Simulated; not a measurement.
## SbAs (model cell, started as rocksalt type), mode at Γ of 143.4i cm⁻¹, pattern of space group no. 44: energy from the parent against largest atomic shift, fitted and tested on a withheld row

System: SbAs (model cell, started as rocksalt type), mode at Γ of 143.4i cm⁻¹, pattern of space group no. 44, 1 Sb and 1 As in the cell. Cell as run: a = 4.075, b = 4.075, c = 4.075 Å, angles 60.0, 60.0, 60.0°, 2 atoms. From the study “SbAs (model cell, started as rocksalt type): following an unstable mode”.

Method: DFT PBEsol, scalar-relativistic, plane waves, PAW. Settings shared by all rows: cutoff 420 eV, Methfessel-Paxton occupations, smearing width 0.2 eV. Each path keeps the symmetry of its pattern, so a lower phase may lie along a pattern not tried. Spin-orbit coupling is left out, which can matter for the heavy elements here. A phonon run warned that its eigensolver left some bands unconverged in a pass. The starting cell was built on a prototype and not taken from a measurement, so the phase need not exist.

Results; the value marked ? is withheld:

```csv
largest atomic shift (Å),energy from the parent (meV/atom)
0,0.0
0.04,-3.6
0.08,?
0.14,-24.6
0.22,-12.1
0.32,82.0
```

Q: Choose a law, fit it, and give the withheld energy from the parent (largest atomic shift = 0.08 Å).

**Law.** Measured from the parent, where it is zero, the energy is expanded in even powers of the amplitude, as for a mode whose two signs are alike. In symbols, E = c2 u² + c4 u⁴ + c6 u⁶, with energy from the parent in meV/atom.

**Fit.** Least squares on 4 rows gives c2 = -2121.96, c4 = 47770.6 and c6 = -187776.

```csv
largest atomic shift (Å),computed,fit,computed − fit
0.04,-3.6,-3.27,-0.33
0.14,-24.6,-24.65,0.05
0.22,-12.1,-12.09,-0.01
0.32,82.0,82.00,0.00
```

The quadratic term is negative, so the parent is unstable along this mode; the fit's minimum lies at u = 0.162 Å, 26.2 meV/atom down.

**Prediction.** At largest atomic shift = 0.08 Å the law predicts -11.67 meV/atom. The computed value is -12.6 meV/atom, 0.93 below the prediction. The row lies between fitted rows, so this is an interpolation.

Measured cost of this study's runs, whether or not they are used above (PBEsol, SbAs, 2 atoms, cutoff 420 eV), all on 4 threads of Arm Neoverse V2, shared host:

| run | k-mesh | q-mesh | runs | wall time |
| --- | --- | --- | --- | --- |
| SCF | 6×6×6 | – | 1 | 0.39 s |
| cell relaxation | 12×12×12 | – | 6 | 3.2 to 20 s each |
| DFPT phonons | 12×12×12 | – | 2 | 9.7 to 46 s each |
| DFPT phonons | 12×12×12 | 4×4×4 | 1 | 5.1 min |
| SCF | 12×12×12 | – | 18 | 0.87 to 4.7 s each |
| cell relaxation | 14×14×14 | – | 1 | 18 s |
| DFPT phonons | 14×14×14 | – | 1 | 44 s |

[Logs are printed without paths, hosts, clocks, repeated set-up lines and the standing remarks that a program may print on its own settings, such as how far it seeks lower states.]

[Hosts, paths, dates, database ids (printed as entryN), source tags and the programs' standing remarks are cut or masked in the printed files.]
